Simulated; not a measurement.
**Simulated STM of Au(110)-(2x1)-C, longbridge site**

Aim: Tersoff-Hamann images and vacuum spectra of Au(110)-(2x1)-C, longbridge site.

Calculated with an electronic-structure code; plane-wave DFT, PBE-D3(BJ), built-in PAW, in the first sound run; inputs show where later runs differ.

### Step 1. Set-up

The cell holds 11 atoms: 10 Au and 1 C. Cell: a = 4.080 Å, b = 5.770 Å, c = 23.486 Å, α = 90.0°, β = 90.0°, γ = 90.0°. Vacuum lies along c.

As a file:

```cif
data_structure
_symmetry_space_group_name_H-M 'P 1'
_symmetry_Int_Tables_number 1
_cell_length_a 4.0800
_cell_length_b 5.7700
_cell_length_c 23.4859
_cell_angle_alpha 90.000
_cell_angle_beta 90.000
_cell_angle_gamma 90.000
_cell_volume 552.90
loop_
_atom_site_label
_atom_site_type_symbol
_atom_site_fract_x
_atom_site_fract_y
_atom_site_fract_z
_atom_site_occupancy
Au1 Au 0.00000 0.00000 0.36192 1
Au2 Au 0.00000 0.50000 0.36192 1
Au3 Au 0.50000 0.25000 0.42334 1
Au4 Au 0.50000 0.75000 0.42334 1
Au5 Au 0.00000 0.00000 0.48476 1
Au6 Au 0.00000 0.50000 0.48476 1
Au7 Au 0.50000 0.25000 0.54618 1
Au8 Au 0.50000 0.75000 0.54618 1
Au9 Au 0.00000 0.00000 0.60760 1
Au10 Au 0.00000 0.50000 0.60760 1
C11 C 0.50000 0.00000 0.63808 1
```

### Step 2. Relaxation

The structure is relaxed first, because levels and dipoles at a surface follow the positions of the outer atoms.

File input.yaml:

```yaml
crystal:
  lattice:
    - [4.08, 0.0, 0.0]
    - [0.0, 5.7699913345, 0.0]
    - [0.0, 0.0, 23.4859354664]
  atoms:
    - { symbol: Au, position: [0.0, 0.0, 0.3619187327] }
    - { symbol: Au, position: [0.0, 0.5, 0.3619187327] }
    - { symbol: Au, position: [0.5, 0.25, 0.4233383783] }
    - { symbol: Au, position: [0.5, 0.75, 0.4233383783] }
    - { symbol: Au, position: [0.0, 0.0, 0.4847580239] }
    - { symbol: Au, position: [0.0, 0.5, 0.4847580239] }
    - { symbol: Au, position: [0.5, 0.25, 0.5461776696] }
    - { symbol: Au, position: [0.5, 0.75, 0.5461776696] }
    - { symbol: Au, position: [0.0, 0.0, 0.6075973152] }
    - { symbol: Au, position: [0.0, 0.5, 0.6075973152] }
    - { symbol: C, position: [0.5, 0.0, 0.6380812673] }
kpoints:
  mp_grid: { grid: [7, 5, 1] }
hamiltonian:
  xc: pbe
  dispersion: d3bj
scf:
  occupations: { method: fermi_dirac, width: 0.1 }
  convergence: { dr2_threshold: 1.0e-08 }
efield:
  axis: 3
  dipole_correction: true
  ramp_position: 0.97
  ramp_width: 0.06
relax:
  f_tol: 0.015
  max_steps: 90
  constraints: [{ sites: [0, 1, 2, 3] }]
output:
  write_potential: true
  write_density: true
  volumetric_format: npy
```

Launch:

```
$ dft run input.yaml --threads 4 --pin off --max-ram 6144MiB --backend cpu --events-out ev --progress --plain --runs-dir out
```

Numbers of over 12 decimals in the logs are rounded to 6 here.

Log:

```text
Engine: dft, aarch64-unknown-linux-gnu
Pseudopotentials: kind: paw
Pseudopotential: Au, paw, valence charge 19, recommended cutoff 420 eV (normal), Au.paw
Pseudopotential: C, paw, valence charge 4, recommended cutoff 420 eV (normal), C.paw
Functional definition: PBE
  parameter kappa = 0.804
  parameter beta = 0.066725
  exchange = pbe_x(kappa = kappa, mu = beta*pi^2/3)
  correlation = pbe_c(beta = beta)
Crystal: 11 atoms, lattice volume = 552.896 Å³
Basis set: ecut = 420 eV, 10841 PW (Γ), exchange–correlation on 60×80×320 points (8 copies of the dense FFT grid, shifted against one another)
Bands: 117, of which v1, the nominal top of the filled ones, is band 97 counted from 1 (96 counted from 0)
Symmetry: 4 space group operations
Space group: Pmm2 (ITA 25), of the structure as read, at distance tolerance 8.2e-5 Å
k-points: 12 of 35
Non-local potential: Au, projectors of the file, l = 0: 3, l = 1: 2, l = 2: 2, l = 3: 1
Non-local potential: C, projectors of the file, l = 0: 2, l = 1: 2, l = 2: 1
PAW form: soft (Blöchl's): semilocal exchange-correlation on the pseudo side does not see the compensation charge
PAW one-centre angular grid: Au, 590 points (default); XC on 64 Gauss nodes
PAW one-centre angular grid: C, 110 points (default); XC on 64 Gauss nodes
Initial density: superposition of atomic densities (neutral atoms: chi_scale 0, normalization atom), corrected by the library's trained network
Initial wavefunctions: pseudopotential atomic-orbital guess
Functional: x = pbe(κ = 0.804, μ = 0.219515), c = pbe(β = 0.066725)
SCF iter   1: F=—  HF=-131742.017522 eV  |F-HF|=—  |Δ(HF+E_count)|=         —  Δρ=2.97e-3  dr2=5.73e-1  ethr=1.77e-3  p=-0.092 e·Å  D=-3.01e-2 V/Å  ΔV_dip=0.71 eV  dr2_dipole=2.14e-1  V_vac-E_F(+/−)=5.23/4.52 eV  ⟨swp⟩=8.2  Hψ=6275  notcnv=0  defer=48
efield: sawtooth ramp at fractional position 0.9700 (set: `efield.ramp_position`, or a place that a band, a saddle search or an elastic batch's reference lends), width 0.0600; the density the first Hamiltonian is built on has a dipole p = -0.092 e·Å; the dipole correction subtracts the counter field D = -3.01e-2 V/Å, which shifts the + side's vacuum level by +0.71 eV against the − side's; the planar-averaged density in the ramp window peaks in size at 7.5e-6 e/Å³
preconditioner: auto → LDOS  [metal: Δε(μ)=0.046 eV  Ē_g=8.497 eV  σ=0.100 eV  W_gap=0.11  n_scr=118 (ndim 8)  ℏωp=16.9 eV  f_vac=0.616  D(μ)=4.73/eV (n_scr^D=18)  β→1.0]
SCF iter   2: F=—  HF=-131741.991620 eV  |F-HF|=—  |Δ(HF+E_count)|=   2.59e-2  Δρ=1.91e-3  dr2=3.82e-2  ethr=2.95e-4  p=-0.039 e·Å  D=-1.27e-2 V/Å  ΔV_dip=0.30 eV  dr2_dipole=1.11e-3  V_vac-E_F(+/−)=5.39/5.09 eV  ⟨swp⟩=2.2  Hψ=2005  notcnv=0  defer=103
SCF iter   3: F=—  HF=-131741.986472 eV  |F-HF|=—  |Δ(HF+E_count)|=   5.15e-3  Δρ=1.02e-3  dr2=1.50e-2  ethr=1.97e-5  p=-0.050 e·Å  D=-1.63e-2 V/Å  ΔV_dip=0.38 eV  dr2_dipole=1.85e-3  V_vac-E_F(+/−)=5.38/4.99 eV  ⟨swp⟩=2.5  Hψ=2293  notcnv=0  defer=103
SCF iter   4: F=—  HF=-131741.983603 eV  |F-HF|=—  |Δ(HF+E_count)|=   2.87e-3  Δρ=1.71e-4  dr2=1.04e-3  ethr=7.76e-6  p=-0.045 e·Å  D=-1.48e-2 V/Å  ΔV_dip=0.35 eV  dr2_dipole=3.28e-4  V_vac-E_F(+/−)=5.39/5.04 eV  ⟨swp⟩=2.0  Hψ=1936  notcnv=0  defer=103
SCF iter   5: F=—  HF=-131741.983517 eV  |F-HF|=—  |Δ(HF+E_count)|=   8.60e-5  Δρ=4.98e-5  dr2=6.18e-5  ethr=5.36e-7  p=-0.044 e·Å  D=-1.44e-2 V/Å  ΔV_dip=0.34 eV  dr2_dipole=1.40e-5  V_vac-E_F(+/−)=5.39/5.06 eV  ⟨swp⟩=2.2  Hψ=2043  notcnv=0  defer=103
SCF iter   6: F=—  HF=-131741.983502 eV  |F-HF|=—  |Δ(HF+E_count)|=   1.43e-5  Δρ=1.82e-5  dr2=3.02e-6  ethr=3.19e-8  p=-0.044 e·Å  D=-1.43e-2 V/Å  ΔV_dip=0.33 eV  dr2_dipole=4.36e-8  V_vac-E_F(+/−)=5.40/5.06 eV  ⟨swp⟩=2.0  Hψ=2050  notcnv=0  defer=103
SCF iter   7: F=—  HF=-131741.983571 eV  |F-HF|=—  |Δ(HF+E_count)|=   6.81e-5  Δρ=7.63e-6  dr2=6.09e-7  ethr=1.56e-9  p=-0.044 e·Å  D=-1.42e-2 V/Å  ΔV_dip=0.33 eV  dr2_dipole=3.66e-8  V_vac-E_F(+/−)=5.40/5.06 eV  ⟨swp⟩=3.3  Hψ=3054  notcnv=0  defer=103
SCF iter   8: F=—  HF=-131741.983571 eV  |F-HF|=—  |Δ(HF+E_count)|=   3.54e-7  Δρ=2.41e-6  dr2=3.68e-8  ethr=3.14e-10  p=-0.043 e·Å  D=-1.42e-2 V/Å  ΔV_dip=0.33 eV  dr2_dipole=3.44e-10  V_vac-E_F(+/−)=5.40/5.06 eV  ⟨swp⟩=2.2  Hψ=2145  notcnv=0  defer=103
SCF iter   9: F=-131741.983571 eV  HF=-131741.983571 eV  |F-HF|=4.32e-8  |Δ(HF+E_count)|=   1.71e-7  Δρ=8.94e-7  dr2=5.95e-9  ethr=5.15e-12  p=-0.043 e·Å  D=-1.42e-2 V/Å  ΔV_dip=0.33 eV  dr2_dipole=1.35e-10  V_vac-E_F(+/−)=5.40/5.06 eV  ⟨swp⟩=10.3  Hψ=9810  notcnv=0
SCF 1 converged in 9 iterations: F = -131741.983571 eV  dr2 = 5.95e-9
  greatest PAW one-centre occupation: 1.000 electrons in one spin orbital (limit 2), on the Au atom at site 8 (counted from 0), in its partial waves of l = 0
relax step   1: F+E_penalty+E_count = -131741.98357110 eV  Δ(F+E_penalty+E_count) = +0.000e0 eV  max|allowed force component| = 1.964e0 eV/Å  Δτ_max = 0.0000 Å  (9 SCF iters, accepted)
Initial density: handed on by an earlier stage of this run
Initial wavefunctions: those handed on with the density
iter 1 solved again at ethr=1.57e-4 eV; its pass at ethr=3.10e-3 eV (dr2=3.04e-1 eV) is discarded
SCF iter   1: F=—  HF=-131742.620089 eV  |F-HF|=—  |Δ(HF+E_count)|=         —  Δρ=7.95e-3  dr2=3.09e-1  ethr=1.57e-4  p=-0.043 e·Å  D=-1.42e-2 V/Å  ΔV_dip=0.33 eV  dr2_dipole=2.26e-3  V_vac-E_F(+/−)=5.43/5.09 eV  ⟨swp⟩=2.0  Hψ=5436  notcnv=0  defer=102
efield: sawtooth ramp at fractional position 0.9700 (set: `efield.ramp_position`, or a place that a band, a saddle search or an elastic batch's reference lends), width 0.0600; the density the first Hamiltonian is built on has a dipole p = -0.043 e·Å; the dipole correction subtracts the counter field D = -1.42e-2 V/Å, which shifts the + side's vacuum level by +0.33 eV against the − side's; the planar-averaged density in the ramp window peaks in size at 9.7e-6 e/Å³
preconditioner: auto → LDOS  [metal: Δε(μ)=0.075 eV  Ē_g=8.598 eV  σ=0.100 eV  W_gap=0.18  n_scr=118 (ndim 8)  ℏωp=16.9 eV  f_vac=0.615  D(μ)=4.13/eV (n_scr^D=14)  β→1.0]
SCF iter   2: F=—  HF=-131742.598415 eV  |F-HF|=—  |Δ(HF+E_count)|=   2.17e-2  Δρ=4.48e-3  dr2=2.23e-1  ethr=1.57e-4  p=-0.015 e·Å  D=-5.03e-3 V/Å  ΔV_dip=0.12 eV  dr2_dipole=9.48e-3  V_vac-E_F(+/−)=5.14/5.03 eV  ⟨swp⟩=2.8  Hψ=2601  notcnv=0  defer=102
SCF iter   3: F=—  HF=-131742.543450 eV  |F-HF|=—  |Δ(HF+E_count)|=   5.50e-2  Δρ=9.67e-4  dr2=9.87e-3  ethr=1.15e-4  p=-0.036 e·Å  D=-1.17e-2 V/Å  ΔV_dip=0.28 eV  dr2_dipole=1.85e-4  V_vac-E_F(+/−)=5.32/5.04 eV  ⟨swp⟩=2.1  Hψ=2525  notcnv=0  defer=105
[...]
SCF iter   7: F=—  HF=-131743.043117 eV  |F-HF|=—  |Δ(HF+E_count)|=   8.02e-5  Δρ=1.28e-5  dr2=1.30e-6  ethr=6.60e-9  p=-0.037 e·Å  D=-1.20e-2 V/Å  ΔV_dip=0.28 eV  dr2_dipole=7.60e-8  V_vac-E_F(+/−)=5.31/5.03 eV  ⟨swp⟩=2.0  Hψ=2094  notcnv=0  defer=103
SCF iter   8: F=—  HF=-131743.043118 eV  |F-HF|=—  |Δ(HF+E_count)|=   6.72e-7  Δρ=3.61e-6  dr2=7.63e-8  ethr=6.68e-10  p=-0.037 e·Å  D=-1.20e-2 V/Å  ΔV_dip=0.28 eV  dr2_dipole=4.21e-9  V_vac-E_F(+/−)=5.31/5.03 eV  ⟨swp⟩=2.0  Hψ=1990  notcnv=0  defer=103
SCF iter   9: F=-131743.043118 eV  HF=-131743.043118 eV  |F-HF|=4.19e-8  |Δ(HF+E_count)|=   2.79e-7  Δρ=1.03e-6  dr2=7.02e-9  ethr=5.15e-12  p=-0.037 e·Å  D=-1.20e-2 V/Å  ΔV_dip=0.28 eV  dr2_dipole=2.00e-12  V_vac-E_F(+/−)=5.31/5.03 eV  ⟨swp⟩=10.6  Hψ=9994  notcnv=0
SCF 3 converged in 9 iterations: F = -131743.043118 eV  dr2 = 7.02e-9
relax step   3: F+E_penalty+E_count = -131743.04311815 eV  Δ(F+E_penalty+E_count) = -5.017e-1 eV  max|allowed force component| = 6.551e-1 eV/Å  Δτ_max = 0.1943 Å  (9 SCF iters, accepted)
[...]
relax step   4: F+E_penalty+E_count = -131743.12004163 eV  Δ(F+E_penalty+E_count) = -7.692e-2 eV  max|allowed force component| = 1.132e-1 eV/Å  Δτ_max = 0.1098 Å  (9 SCF iters, accepted)
[...]
relax step   5: F+E_penalty+E_count = -131743.12175968 eV  Δ(F+E_penalty+E_count) = -1.718e-3 eV  max|allowed force component| = 6.138e-2 eV/Å  Δτ_max = 0.0124 Å  (7 SCF iters, accepted)
SCF iter   1: F=—  HF=-131743.122499 eV  |F-HF|=—  |Δ(HF+E_count)|=         —  Δρ=3.69e-4  dr2=5.29e-4  ethr=3.91e-6  p=-0.037 e·Å  D=-1.20e-2 V/Å  ΔV_dip=0.28 eV  dr2_dipole=5.06e-6  V_vac-E_F(+/−)=5.31/5.03 eV  ⟨swp⟩=2.7  Hψ=2547  notcnv=0  defer=102
efield: sawtooth ramp at fractional position 0.9700 (set: `efield.ramp_position`, or a place that a band, a saddle search or an elastic batch's reference lends), width 0.0600; the density the first Hamiltonian is built on has a dipole p = -0.037 e·Å; the dipole correction subtracts the counter field D = -1.20e-2 V/Å, which shifts the + side's vacuum level by +0.28 eV against the − side's; the planar-averaged density in the ramp window peaks in size at 1.2e-5 e/Å³
preconditioner: auto → LDOS  [metal: Δε(μ)=0.042 eV  Ē_g=8.635 eV  σ=0.100 eV  W_gap=0.10  n_scr=118 (ndim 8)  ℏωp=16.9 eV  f_vac=0.612  D(μ)=4.72/eV (n_scr^D=18)  β→1.0]
SCF iter   2: F=—  HF=-131743.122399 eV  |F-HF|=—  |Δ(HF+E_count)|=   1.00e-4  Δρ=1.33e-4  dr2=1.60e-4  ethr=2.73e-7  p=-0.037 e·Å  D=-1.21e-2 V/Å  ΔV_dip=0.28 eV  dr2_dipole=2.74e-6  V_vac-E_F(+/−)=5.31/5.03 eV  ⟨swp⟩=2.6  Hψ=2757  notcnv=0  defer=102
SCF iter   3: F=—  HF=-131743.122369 eV  |F-HF|=—  |Δ(HF+E_count)|=   2.98e-5  Δρ=5.22e-5  dr2=2.29e-5  ethr=8.25e-8  p=-0.037 e·Å  D=-1.21e-2 V/Å  ΔV_dip=0.29 eV  dr2_dipole=3.88e-7  V_vac-E_F(+/−)=5.31/5.03 eV  ⟨swp⟩=2.0  Hψ=2345  notcnv=0  defer=102
SCF iter   4: F=—  HF=-131743.122378 eV  |F-HF|=—  |Δ(HF+E_count)|=   9.05e-6  Δρ=1.53e-5  dr2=1.98e-6  ethr=1.18e-8  p=-0.037 e·Å  D=-1.21e-2 V/Å  ΔV_dip=0.28 eV  dr2_dipole=6.71e-8  V_vac-E_F(+/−)=5.31/5.03 eV  ⟨swp⟩=3.0  Hψ=2555  notcnv=0  defer=102
SCF iter   5: F=—  HF=-131743.122449 eV  |F-HF|=—  |Δ(HF+E_count)|=   7.10e-5  Δρ=5.52e-6  dr2=3.34e-7  ethr=1.02e-9  p=-0.037 e·Å  D=-1.21e-2 V/Å  ΔV_dip=0.28 eV  dr2_dipole=4.72e-8  V_vac-E_F(+/−)=5.31/5.03 eV  ⟨swp⟩=2.0  Hψ=2126  notcnv=0  defer=102
SCF iter   6: F=—  HF=-131743.122450 eV  |F-HF|=—  |Δ(HF+E_count)|=   3.67e-7  Δρ=1.42e-6  dr2=2.78e-8  ethr=1.72e-10  p=-0.037 e·Å  D=-1.21e-2 V/Å  ΔV_dip=0.28 eV  dr2_dipole=6.61e-9  V_vac-E_F(+/−)=5.31/5.03 eV  ⟨swp⟩=2.0  Hψ=1997  notcnv=0  defer=102
SCF iter   7: F=-131743.122450 eV  HF=-131743.122450 eV  |F-HF|=1.05e-8  |Δ(HF+E_count)|=   6.31e-8  Δρ=4.94e-7  dr2=3.21e-9  ethr=5.15e-12  p=-0.037 e·Å  D=-1.21e-2 V/Å  ΔV_dip=0.28 eV  dr2_dipole=6.23e-10  V_vac-E_F(+/−)=5.31/5.03 eV  ⟨swp⟩=9.9  Hψ=9599  notcnv=0
SCF 6 converged in 7 iterations: F = -131743.122450 eV  dr2 = 3.21e-9
relax step   6: F+E_penalty+E_count = -131743.12244960 eV  Δ(F+E_penalty+E_count) = -6.899e-4 eV  max|allowed force component| = 2.217e-3 eV/Å  Δτ_max = 0.0093 Å  (7 SCF iters, accepted)
NSCF: frozen V_eff on 12 k-points
the band table was solved once a step of the walk had ended and its energy, with any forces and stress, was formed, with the checks that follow a solve (7840 applications of the Hamiltonian). They found nothing against the state; the energy, forces and stress were not computed again (output.eigenvalues in the input reference)
SCF converged after 7 iterations
Free energy (F): -131743.122450 eV
Harris-Foulkes:  -131743.122450 eV  (|F-HF|=1.05e-8)
Internal energy: -131742.972712 eV  (E = F + TS)
E sigma→0 (E₀):  -131743.047581 eV
Entropy (-TS):   -0.149737 eV (-13.612 meV/atom)
Fermi energy:    2.952279 eV
Dipole field:    D = -0.012108 V/Å  (p = -0.036996 e·Å, saw-weighted, corrected)
Work function:   Φ+ = 5.3142 eV   Φ− = 5.0299 eV
Levels:          The Fermi level and band energies are counted from a zero that moves with the ramp; work functions are not
--- Per-component energies (eV) ---
  E_band       = -5393.595684
  E_kinetic    = 6123.407865
  E_local      = -277505.640853  (includes V_loc(G=0)·N_el)
  E_nonlocal   = 768.557289
  E_hartree    = 135821.624685
  E_xc         = -2320.353086
  E_vxc        = -2800.851609  (∫ρ·V_xc dr)
  E_paw        = -97165.332380  (= ΣΔE_a)
  E_vpaw       = -3621.880739  (= ΣTr[D̂ρ^β])
  E_aug_tail   = 0.014431  (compensation charges beyond the density's cutoff)
  E_efield     = 0.000224  (sawtooth field / dipole correction)
  E_vefield    = -0.456636  (∫n·V_field dr)
  E_ewald      = 102539.378693
  E_disp       = -4.629581  (pairwise vdW)
  E_smearing   = -0.149737  (= −TS)
  E_closure    = -0.000000  (closes the sum)
  Σ components = -131743.122450   (vs F -131743.122450, Δ=0.00e0)
--- Forces (eV/Å), atoms counted from 1 ---
  atom   1  Au     0.00000000     0.00000000     0.23834074
  atom   2  Au     0.00000000     0.00000000     0.19419979
  atom   3  Au     0.00000000    -0.05007495    -0.21669633
  atom   4  Au     0.00000000     0.05007495    -0.21669633
  atom   5  Au     0.00000000     0.00000000     0.00001355
  atom   6  Au     0.00000000     0.00000000     0.00196767
  atom   7  Au     0.00000000    -0.00038299    -0.00097306
  atom   8  Au     0.00000000     0.00038299    -0.00097306
  atom   9  Au     0.00000000     0.00000000    -0.00183831
  atom  10  Au     0.00000000     0.00000000     0.00043331
  atom  11  C      0.00000000     0.00000000     0.00221724
  max |Σ_I F_I| component: 4.78e-6 eV/Å
--- Band table (eV; the first three rows and the last of 12) ---
  k-point 0: bands = [... 93 lower, 1.8840, 1.8919, 1.9744, 2.4882, 3.0291, 3.4078, 4.1274, 4.2384, ... 16 higher]
  k-point 1: bands = [... 93 lower, 1.2470, 1.6020, 1.9887, 2.0815, 2.6965, 3.6758, 4.3127, 5.2678, ... 16 higher]
  k-point 2: bands = [... 93 lower, 1.2226, 1.2779, 1.8618, 2.0605, 2.6963, 4.0330, 4.5615, 5.4110, ... 16 higher]
  k-point 11: bands = [... 93 lower, 1.5876, 1.9490, 2.2699, 2.5263, 3.0961, 3.2596, 3.9175, 4.1357, ... 16 higher]
--- Relaxed structure (6 steps of the walk, 6 accepted, 0 SCFs on fresh bases) ---
  F+E_penalty+E_count = -131743.12244960 eV   max|allowed force component| = 2.217e-3 eV/Å
  atoms:
    - { symbol: Au, position: [0.0, 0.0, 0.361919] }
    - { symbol: Au, position: [0.0, 0.500000, 0.361919] }
    - { symbol: Au, position: [0.5, 0.250000, 0.423338] }
    - { symbol: Au, position: [0.5, 0.750000, 0.423338] }
    - { symbol: Au, position: [0.0, 0.0, 0.488720] }
    - { symbol: Au, position: [0.0, 0.500000, 0.485754] }
    - { symbol: Au, position: [0.5, 0.250652, 0.552900] }
    - { symbol: Au, position: [0.5, 0.749348, 0.552900] }
    - { symbol: Au, position: [0.0, 0.0, 0.628778] }
    - { symbol: Au, position: [0.0, 0.500000, 0.609860] }
    - { symbol: C, position: [0.5, 0.0, 0.623392] }
```

Run time: 2.2 min. Hardware: 4 threads of Arm Neoverse V1, shared host; peak memory 1.7 GiB.

The steps of the relaxation:

```
step  energy less that of the first step (eV)  largest force component (eV/Å)
   1                                   0.0000                          1.9641
   2                                  -0.5578                          1.9302
   3                                  -1.0595                          0.6551
   4                                  -1.1365                          0.1132
   5                                  -1.1382                          0.0614
   6                                  -1.1389                          0.0022
```

The run keeps the 4 symmetry operations that it works with, so distortions that break them were not tested.

The atoms that moved most (Å):

```
atom     dx      dy      dz  length
 Au9  0.000   0.000   0.497   0.497
 C11  0.000   0.000  -0.345   0.345
 Au8  0.000  -0.004   0.158   0.158
 Au7  0.000   0.004   0.158   0.158
 Au5  0.000   0.000   0.093   0.093
Au10  0.000   0.000   0.053   0.053
 Au6  0.000   0.000   0.023   0.023
```

This step gave:

```
energy at zero smearing        : -131743.0476 eV
work function, upper face      : 5.314 eV
work function, lower face      : 5.030 eV
dipole along the normal        : -0.03700 e·Å
step between the vacuum levels : 0.2844 eV
```

The relaxation took 6 steps and lowered the energy by 1.1 eV; the largest force on the free atoms ends at 0.0022 eV/Å.

The work function of the upper face is 5.31 eV.

(Continued in part 2 of 3.)

[Logs are printed without paths, hosts, clocks, repeated set-up lines and the standing remarks that a program may print on its own settings, such as how far it seeks lower states.]

[Hosts, paths, dates, database ids (printed as entryN), source tags and the programs' standing remarks are cut or masked in the printed files.]
